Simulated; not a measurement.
# NaTaS3 (model cell, started as cubic perovskite with Ta in the octahedra), mode at Γ of 113.7i cm⁻¹, pattern of space group no. 46: energy from the parent against largest atomic shift, fitted and tested on a withheld row

System: NaTaS3 (model cell, started as cubic perovskite with Ta in the octahedra), mode at Γ of 113.7i cm⁻¹, pattern of space group no. 46, 2 Na, 2 Ta and 6 S in the cell. Cell as run: a = 6.659, b = 6.659, c = 6.659 Å, angles 118.6, 91.2, 120.0°, 10 atoms. From the study “NaTaS3 in Imma, a phase reached by a soft mode: following an unstable mode”.

Method: DFT PBE, scalar-relativistic, plane waves, PAW; PAW set soft_1. Settings shared by all rows: cutoff 420 eV. Each path keeps the symmetry of its pattern, so a lower phase may lie along a pattern not tried. Spin-orbit coupling is left out, which can matter for the heavy elements here. The starting cell was built on a prototype and not taken from a measurement, so the phase need not exist.

Results; the value marked ? is withheld:

| largest atomic shift (Å) | energy from the parent (meV/atom) |
| --- | --- |
| 0 | 0.00 |
| 0.04 | -0.99 |
| 0.08 | ? |
| 0.14 | -6.08 |
| 0.22 | 3.54 |
| 0.32 | 55.52 |

What energy from the parent should the row at largest atomic shift = 0.08 Å hold? Fit a suitable law to the other rows.

**Law.** Measured from the parent, where it is zero, the energy is expanded in even powers of the amplitude, as for a mode whose two signs are alike. In symbols, E = c2 u² + c4 u⁴ + c6 u⁶, with energy from the parent in meV/atom.

**Fit.** Least squares on 4 rows gives c2 = -624.694, c4 = 17128.4 and c6 = -55987.2.

| largest atomic shift (Å) | computed | fit | computed − fit |
| --- | --- | --- | --- |
| 0.04 | -0.99 | -0.956 | -0.034 |
| 0.14 | -6.08 | -6.086 | 0.006 |
| 0.22 | 3.54 | 3.541 | -0.001 |
| 0.32 | 55.52 | 55.520 | 0.000 |

The quadratic term is negative, so the parent is unstable along this mode; the fit's minimum lies at u = 0.142 Å, 6.09 meV/atom down.

**Prediction.** At largest atomic shift = 0.08 Å the law predicts -3.311 meV/atom. The computed value is -3.56 meV/atom, 0.249 below the prediction. The row lies between fitted rows, so this is an interpolation.

Measured cost of this study's runs, whether or not they are used above (PBE, NaTaS3, cutoff 420 eV), all on 4 threads of Arm Neoverse V1, shared host:

| run | atoms | k-mesh | q-mesh | runs | wall time |
| --- | --- | --- | --- | --- | --- |
| SCF | 5 | 4×4×4 | – | 1 | 1.3 s |
| cell relaxation | 5 | 8×8×8 | – | 2 | 5 to 8.2 s each |
| DFPT phonons | 5 | 8×8×8 | – | 1 | 48 s |
| DFPT phonons | 5 | 8×8×8 | 2×2×2 | 1 | 3.6 min |
| SCF | 10 | 8×8×8 | – | 42 | 5.1 to 35 s each |
| cell relaxation | 10 | 8×8×8 | – | 9 | 25 s to 6.2 min each |
| DFPT phonons | 10 | 8×8×8 | – | 3 | 14 to 20 min each |
| cell relaxation | 10 | 6×6×6 | – | 2 | 23 to 29 s each |
| DFPT phonons | 10 | 6×6×6 | – | 2 | 6.4 to 6.6 min each |
| cell relaxation | 10 | 9×9×9 | – | 1 | 47 s |
| DFPT phonons | 10 | 9×9×9 | – | 1 | 15 min |

[Hosts, paths, dates, database ids (printed as entryN), source tags and the programs' standing remarks are cut or masked in the printed files.]
